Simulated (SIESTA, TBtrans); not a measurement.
## two Ta(100) faces with their outer planes 2.6 Å apart: electron transport, first of a series

Aim: the trend of the conductance over a series that starts from two Ta(100) faces with their outer planes 2.6 Å apart. The current runs along the third cell vector; the first and last atoms are layers of the leads.

Main program and level: SIESTA 5.4.2 and TBtrans 5.4.2; PBE, numerical atomic orbitals (DZP), PseudoDojo norm-conserving files converted to PSML; Green functions with half-infinite leads, in the first sound run; inputs show where later runs differ.

### 1. The starting structure

The cell holds 12 atoms: 12 Ta. Cell: a = 3.320 Å, b = 3.320 Å, c = 20.860 Å, α = 90.0°, β = 90.0°, γ = 90.0°. Regions: left electrode layer, 4 atoms (4 Ta); scattering region, 4 atoms (4 Ta); right electrode layer, 4 atoms (4 Ta). The structure's axis is c.

As a file:

```cif
data_structure
_symmetry_space_group_name_H-M 'P 1'
_symmetry_Int_Tables_number 1
_cell_length_a 3.3200
_cell_length_b 3.3200
_cell_length_c 20.8600
_cell_angle_alpha 90.000
_cell_angle_beta 90.000
_cell_angle_gamma 90.000
_cell_volume 229.93
loop_
_atom_site_label
_atom_site_type_symbol
_atom_site_fract_x
_atom_site_fract_y
_atom_site_fract_z
_atom_site_occupancy
Ta1 Ta 0.00000 0.00000 0.03979 1
Ta2 Ta 0.50000 0.50000 0.11937 1
Ta3 Ta 0.00000 0.00000 0.19895 1
Ta4 Ta 0.50000 0.50000 0.27852 1
Ta5 Ta 0.00000 0.00000 0.35810 1
Ta6 Ta 0.50000 0.50000 0.43768 1
Ta7 Ta 0.00000 0.00000 0.56232 1
Ta8 Ta 0.50000 0.50000 0.64190 1
Ta9 Ta 0.00000 0.00000 0.72148 1
Ta10 Ta 0.50000 0.50000 0.80105 1
Ta11 Ta 0.00000 0.00000 0.88063 1
Ta12 Ta 0.50000 0.50000 0.96021 1
```

### 2. One principal layer of the lead

The half-infinite leads enter through self-energies, which come from the Hamiltonian of one bulk principal layer. This run also gives the lead's Fermi level, to which the junction is matched.

ELEC.fdf reads:

```
SystemLabel ELEC
NumberOfAtoms 4
NumberOfSpecies 1
%block ChemicalSpeciesLabel
  1 73 Ta
%endblock ChemicalSpeciesLabel
LatticeConstant 1.0 Ang
%block LatticeVectors
  3.320000 0.000000 0.000000
  0.000000 3.320000 0.000000
  0.000000 0.000000 6.640000
%endblock LatticeVectors
AtomicCoordinatesFormat Ang
%block AtomicCoordinatesAndAtomicSpecies
  0.000000 0.000000 0.830000 1
  1.660000 1.660000 2.490000 1
  0.000000 0.000000 4.150000 1
  1.660000 1.660000 5.810000 1
%endblock AtomicCoordinatesAndAtomicSpecies
XC.Functional GGA
XC.Authors PBE
PAO.BasisSize DZP
PAO.EnergyShift 0.01 Ry
PAO.SplitNorm 0.15
Mesh.Cutoff 300 Ry
ElectronicTemperature 300 K
Spin non-polarized
MaxSCFIterations 200
SCF.MustConverge true
SCF.DM.Tolerance 0.0001
SCF.H.Tolerance 0.001 eV
SCF.Mixer.Method Pulay
SCF.Mixer.Weight 0.05
SCF.Mixer.History 10
WriteMullikenPop 1
%block kgrid.MonkhorstPack
  8 0 0 0.0
  0 8 0 0.0
  0 0 14 0.0
%endblock kgrid.MonkhorstPack
Diag.ParallelOverK true
TS.HS.Save true
TS.DE.Save true
```

Run with:

```console
$ OMP_NUM_THREADS=1 mpirun -n 4 siesta ELEC.fdf > s0.lead.out
```

The log of the run:

```text
[set-up: chosen lines alone; mixer, timer, moment and ruler lines and repeats of a warning are left out throughout]
                           *  WELCOME TO SIESTA  *
reinit: Reading from file ELEC.fdf
reinit: System Label: ELEC
Semicore shell(s) with  8 electrons included in the valence for Ta
%block PAO.Basis                 # Define Basis set
# WARNING: This information might be incomplete!
Ta                    5                    # Species label, number of l-shells
 n=5   0   1                         # n, l, Nzeta
   2.856
   1.000
 n=6   0   2                         # n, l, Nzeta
   6.776      5.012
   1.000      1.000
 n=5   1   1                         # n, l, Nzeta
   3.407
   1.000
 n=6   1   1                         # n, l, Nzeta
   6.776
   1.000
 n=5   2   2                         # n, l, Nzeta
   6.057      4.231
   1.000      1.000
%endblock PAO.Basis
siesta: System type = bulk
initatomlists: Number of atoms, orbitals, and projectors:      4    76   128
redata: Spin configuration                          = none
redata: Mesh Cutoff                                 =   300.0000 Ry
redata: Max. number of SCF Iter                     =      200
Total number of electrons:    52.000000
siesta: k-grid: Number of k-points = 488
Attempting to read DM from file... Failed...
InitMesh: MESH = 36 x 36 x 72 = 93312
InitMesh: Mesh cutoff (required, used) =   300.000   324.961 Ry
[...]
iscf     Eharris(eV)        E_KS(eV)     FreeEng(eV)     dDmax    Ef(eV) dHmax(eV)
   scf:    1    -7079.882229    -7080.986430    -7080.995951  0.721360 -2.813639  5.249567
   scf:    2    -7081.614792    -7081.302763    -7081.312344  0.018899 -2.862036  4.854755
   scf:    3    -7084.345432    -7083.163192    -7083.175221  0.196154 -3.539033  0.037239
   scf:    4    -7083.164395    -7083.163971    -7083.176014  0.003818 -3.524208  0.073413
   scf:    5    -7083.165109    -7083.164562    -7083.176631  0.010390 -3.538685  0.011110
   scf:    6    -7083.164573    -7083.164568    -7083.176637  0.000229 -3.539358  0.008370
   scf:    7    -7083.164569    -7083.164569    -7083.176640  0.001043 -3.542762  0.001549
mix: Pulay -- inversion failed, > SVD [rank/size] 3 / 6
   scf:    8    -7083.164570    -7083.164570    -7083.176641  0.000106 -3.542356  0.000254
   scf:    9    -7083.164570    -7083.164570    -7083.176641  0.000009 -3.542322  0.000135
SCF Convergence by DM+H criterion
max |DM_out - DM_in|         :     0.0000092798
max |H_out - H_in|      (eV) :     0.0001352055
SCF cycle converged after 9 iterations
[...]
siesta: E_KS(eV) =            -7083.1646
[...]
Max    0.000000    constrained
[...]
siesta: Final energy (eV):
siesta:  Band Struct. =   -1572.855929
siesta:       Kinetic =    1859.616721
siesta:       Hartree =     801.902644
siesta:         Edftu =       0.000000
siesta:       Eso     =       0.000000
siesta:    Ext. field =       0.000000
siesta:         Exch. =   -1497.572097
siesta:         Corr. =    -111.235603
siesta:     Bulk bias =       0.000000
siesta:   Exch.-corr. =   -1608.807700
siesta:  Ion-electron =   -3929.164748
siesta:       Ion-ion =   -4206.711487
siesta:       Ekinion =       0.000000
siesta: D3 dispersion =       0.000000
siesta:         Total =   -7083.164570
siesta:         Fermi =      -3.542322
[...]
WARNING: BASIS_ENTHALPY and BASIS_HARRIS_ENTHALPY files are deprecated. They will be removed in future releases.
[...]
Mulliken Atomic Populations:
Atom #   charge [q] valence [e]  Species
     1    -0.000000   13.000000  Ta
     2    -0.000000   13.000000  Ta
     3     0.000000   13.000000  Ta
     4     0.000000   13.000000  Ta
--------------------
 Total    -0.000000
[...]
Job completed
Job completed
```

Wall time 13 s (4 MPI ranks of Arm Neoverse V2, shared host); peak memory 0.71 GiB.

Numbers from this step:

```yaml
free_energy: -7083.1766 eV
fermi_energy: -3.542 eV
orbitals: 76
largest_coupling_past_the_next_principal_layer: 0 eV
```

SIESTA lists orbital radii in bohr. The longest on the lead's atoms, 6.78 bohr, is 3.59 Å, so two such orbitals overlap up to 7.17 Å; the nearest atoms of layers two apart are 8.63 Å apart. The projectors of the pseudopotentials let the Hamiltonian reach a little farther than the overlap.

The open system couples each principal layer to its neighbours alone. The stored Hamiltonian has no element past the next layer.

### 3. Self-consistent junction, 0 V, case gap 2.6 Å

This step: PBE, numerical atomic orbitals (DZP), PseudoDojo norm-conserving files converted to PSML; periodic run of the junction (SIESTA 5.4.2).

The junction runs as a periodic cell, and its Hamiltonian is saved for the transmission.

DEV.fdf reads:

```
SystemLabel DEV
NumberOfAtoms 12
NumberOfSpecies 1
%block ChemicalSpeciesLabel
  1 73 Ta
%endblock ChemicalSpeciesLabel
LatticeConstant 1.0 Ang
%block LatticeVectors
  3.320000 0.000000 0.000000
  0.000000 3.320000 0.000000
  0.000000 0.000000 20.860000
%endblock LatticeVectors
AtomicCoordinatesFormat Ang
%block AtomicCoordinatesAndAtomicSpecies
  0.000000 0.000000 0.830000 1
  1.660000 1.660000 2.490000 1
  0.000000 0.000000 4.150000 1
  1.660000 1.660000 5.810000 1
  0.000000 0.000000 7.470000 1
  1.660000 1.660000 9.130000 1
  0.000000 0.000000 11.730000 1
  1.660000 1.660000 13.390000 1
  0.000000 0.000000 15.050000 1
  1.660000 1.660000 16.710000 1
  0.000000 0.000000 18.370000 1
  1.660000 1.660000 20.030000 1
%endblock AtomicCoordinatesAndAtomicSpecies
XC.Functional GGA
XC.Authors PBE
PAO.BasisSize DZP
PAO.EnergyShift 0.01 Ry
PAO.SplitNorm 0.15
Mesh.Cutoff 300 Ry
ElectronicTemperature 300 K
Spin non-polarized
MaxSCFIterations 200
SCF.MustConverge true
SCF.DM.Tolerance 0.0001
SCF.H.Tolerance 0.001 eV
SCF.Mixer.Method Pulay
SCF.Mixer.Weight 0.05
SCF.Mixer.History 10
WriteMullikenPop 1
%block kgrid.MonkhorstPack
  8 0 0 0.0
  0 8 0 0.0
  0 0 3 0.0
%endblock kgrid.MonkhorstPack
%block TS.Elecs
  Left
  Right
%endblock TS.Elecs
%block TS.Elec.Left
  HS ELEC.TSHS
  DM-init bulk
  chemical-potential Left
  semi-inf-direction -A3
  electrode-position 1
  bulk true
  Eta 0.0001 eV
  Out-of-core true
  tbt.Out-of-core false
%endblock TS.Elec.Left
%block TS.Elec.Right
  HS ELEC.TSHS
  DM-init bulk
  chemical-potential Right
  semi-inf-direction +A3
  electrode-position end -1
  bulk true
  Eta 0.0001 eV
  Out-of-core true
  tbt.Out-of-core false
%endblock TS.Elec.Right
%block TS.ChemPots
  Left
  Right
%endblock TS.ChemPots
%block TS.ChemPot.Left
  mu V/2
  contour.eq
    begin
      C-Left
      T-Left
    end
%endblock TS.ChemPot.Left
%block TS.Contour.C-Left
  part circle
  from -90.0 eV + V/2 to -10 kT + V/2
  points 40
  method g-legendre
%endblock TS.Contour.C-Left
%block TS.Contour.T-Left
  part tail
  from prev to inf
  points 10
  method g-fermi
%endblock TS.Contour.T-Left
%block TS.ChemPot.Right
  mu -V/2
  contour.eq
    begin
      C-Right
      T-Right
    end
%endblock TS.ChemPot.Right
%block TS.Contour.C-Right
  part circle
  from -90.0 eV - V/2 to -10 kT - V/2
  points 40
  method g-legendre
%endblock TS.Contour.C-Right
%block TS.Contour.T-Right
  part tail
  from prev to inf
  points 10
  method g-fermi
%endblock TS.Contour.T-Right
TS.Elecs.Neglect.Principal true
TS.Contours.Eq.Pole 2.5 eV
%block TS.Contours.nEq
  neq
%endblock TS.Contours.nEq
%block TS.Contour.nEq.neq
  part line
  from -|V|/2 - 5 kT to |V|/2 + 5 kT
  delta 0.02 eV
  method mid-rule
%endblock TS.Contour.nEq.neq
Diag.ParallelOverK true
SaveElectrostaticPotential true
DM.UseSaveDM true
SolutionMethod diagon
TS.HS.Save true
```

Run with:

```console
$ OMP_NUM_THREADS=1 mpirun -n 4 siesta DEV.fdf > s0.scf0.out
```

The log of the run:

```text
[set-up: chosen lines alone; mixer, timer, moment and ruler lines and repeats of a warning are left out throughout]
                           *  WELCOME TO SIESTA  *
reinit: Reading from file DEV.fdf
reinit: System Label: DEV
Semicore shell(s) with  8 electrons included in the valence for Ta
# WARNING: This information might be incomplete!
siesta: System type = bulk
initatomlists: Number of atoms, orbitals, and projectors:     12   228   384
redata: Spin configuration                          = none
redata: Mesh Cutoff                                 =   300.0000 Ry
redata: Max. number of SCF Iter                     =      200
Total number of electrons:   156.000000
siesta: k-grid: Number of k-points = 110
Attempting to read DM from file... Failed...
InitMesh: MESH = 36 x 36 x 240 = 311040
InitMesh: Mesh cutoff (required, used) =   300.000   324.961 Ry
[...]
iscf     Eharris(eV)        E_KS(eV)     FreeEng(eV)     dDmax    Ef(eV) dHmax(eV)
   scf:    1   -21141.139595   -21206.707778   -21206.737576  0.803629 -2.687458 41.803498
   scf:    2   -19008.323769   -20586.959569   -20586.984016  0.716789 -2.491764154.048425
   scf:    3   -21297.755137   -21239.431250   -21239.463192  0.576490 -2.751285  9.809837
   scf:    4   -21243.402708   -21242.178334   -21242.211638  0.037023 -2.784602  5.665930
   scf:    5   -21247.075625   -21245.122232   -21245.154253  0.090866 -3.003961  6.531772
   scf:    6   -21242.393532   -21245.892331   -21245.930717  0.113507 -3.415533  8.311366
   scf:    7   -21247.644570   -21246.859812   -21246.898859  0.011173 -3.417541  5.678163
   scf:    8   -21246.317198   -21246.636398   -21246.675500  0.014449 -3.455336  6.663626
   scf:    9   -21248.084510   -21247.615417   -21247.655714  0.016846 -3.452972  2.191969
   scf:   10   -21247.576854   -21247.598510   -21247.637996  0.006359 -3.448969  2.304061
   scf:   11   -21247.620173   -21247.609776   -21247.648944  0.002706 -3.447612  2.149928
   scf:   12   -21247.760749   -21247.736181   -21247.775826  0.004176 -3.450381  0.351109
   scf:   13   -21247.740469   -21247.739574   -21247.779179  0.002044 -3.450178  0.051665
   scf:   14   -21247.740607   -21247.740396   -21247.779764  0.002619 -3.452867  0.061036
   scf:   15   -21247.738939   -21247.739911   -21247.779189  0.000488 -3.452644  0.163827
   scf:   16   -21247.740850   -21247.740629   -21247.779936  0.001048 -3.453502  0.030230
   scf:   17   -21247.738966   -21247.740175   -21247.779465  0.000543 -3.454035  0.143334
   scf:   18   -21247.740714   -21247.740698   -21247.779974  0.000442 -3.454068  0.001784
   scf:   19   -21247.740711   -21247.740705   -21247.779975  0.000169 -3.454284  0.001772
   scf:   20   -21247.740705   -21247.740705   -21247.779975  0.000022 -3.454319  0.001160
   scf:   21   -21247.740706   -21247.740705   -21247.779975  0.000029 -3.454375  0.001926
   scf:   22   -21247.740705   -21247.740705   -21247.779975  0.000032 -3.454439  0.001075
   scf:   23   -21247.740704   -21247.740705   -21247.779975  0.000047 -3.454530  0.000860
SCF Convergence by DM+H criterion
max |DM_out - DM_in|         :     0.0000473382
max |H_out - H_in|      (eV) :     0.0008597679
SCF cycle converged after 23 iterations
[...]
siesta: E_KS(eV) =           -21247.7407
[...]
Max    1.119765    constrained
[...]
siesta: Final energy (eV):
siesta:  Band Struct. =   -4718.521088
siesta:       Kinetic =    5564.435449
siesta:       Hartree =    3131.741461
siesta:         Edftu =       0.000000
siesta:       Eso     =       0.000000
siesta:    Ext. field =       0.000000
siesta:         Exch. =   -4487.529850
siesta:         Corr. =    -332.751203
siesta:     Bulk bias =       0.000000
siesta:   Exch.-corr. =   -4820.281053
siesta:  Ion-electron =  -13233.150873
siesta:       Ion-ion =  -11890.485690
siesta:       Ekinion =       0.000000
siesta: D3 dispersion =       0.000000
siesta:         Total =  -21247.740705
siesta:         Fermi =      -3.454530
siesta: Atomic forces (eV/Ang):
siesta:      1   -0.000000   -0.000000    0.154311
siesta:      2    0.000000   -0.000000   -0.027862
siesta:      3    0.000000    0.000000   -0.260067
siesta:      4    0.000000    0.000000    0.470984
siesta:      5   -0.000000    0.000000    0.699086
siesta:      6   -0.000000    0.000000    1.119765
siesta:      7    0.000000    0.000000   -1.119754
siesta:      8    0.000000   -0.000000   -0.699064
siesta:      9    0.000000    0.000000   -0.470956
siesta:     10    0.000000    0.000000    0.260084
siesta:     11    0.000000   -0.000000    0.027839
siesta:     12    0.000000    0.000000   -0.154364
siesta: ----------------------------------------
siesta:    Tot    0.000000    0.000000    0.000000
[...]
WARNING: BASIS_ENTHALPY and BASIS_HARRIS_ENTHALPY files are deprecated. They will be removed in future releases.
[...]
Mulliken Atomic Populations:
Atom #   charge [q] valence [e]  Species
     1    -0.000008   13.000008  Ta
     2     0.000855   12.999145  Ta
     3    -0.001493   13.001493  Ta
     4     0.004927   12.995073  Ta
     5    -0.022875   13.022875  Ta
     6     0.018592   12.981408  Ta
     7     0.018590   12.981410  Ta
     8    -0.022877   13.022877  Ta
     9     0.004927   12.995073  Ta
    10    -0.001490   13.001490  Ta
    11     0.000859   12.999141  Ta
    12    -0.000007   13.000007  Ta
--------------------
 Total     0.000000
[...]
Job completed
Job completed
```

The job ended after 58 s (4 MPI ranks; peak memory 0.96 GiB).

Numbers from this step:

```
free energy  : -21247.7800 eV
Fermi energy : -3.455 eV
orbitals     : 228
lead step    : -5.42e-4 eV
```

This run is periodic; the leads' self-energies come in only at the next step. Counted from each run's Fermi level, the end layer's on-site energies lie 5.4e-4 eV from those of the bulk electrode, a small step on average. The largest force on an atom between the electrode layers is 1.1 eV/Å, so this geometry lies well off its minimum at this level.

[end of part 1 of 3]

[Logs are printed without paths, hosts, clocks, repeated set-up lines and the standing remarks that a program may print on its own settings, such as how far it seeks lower states.]

[Hosts, paths, dates, database ids (printed as entryN), source tags and the programs' standing remarks are cut or masked in the printed files.]

[The hand estimate by Mott's formula is printed only where it lies within 25 % of the full integral.]
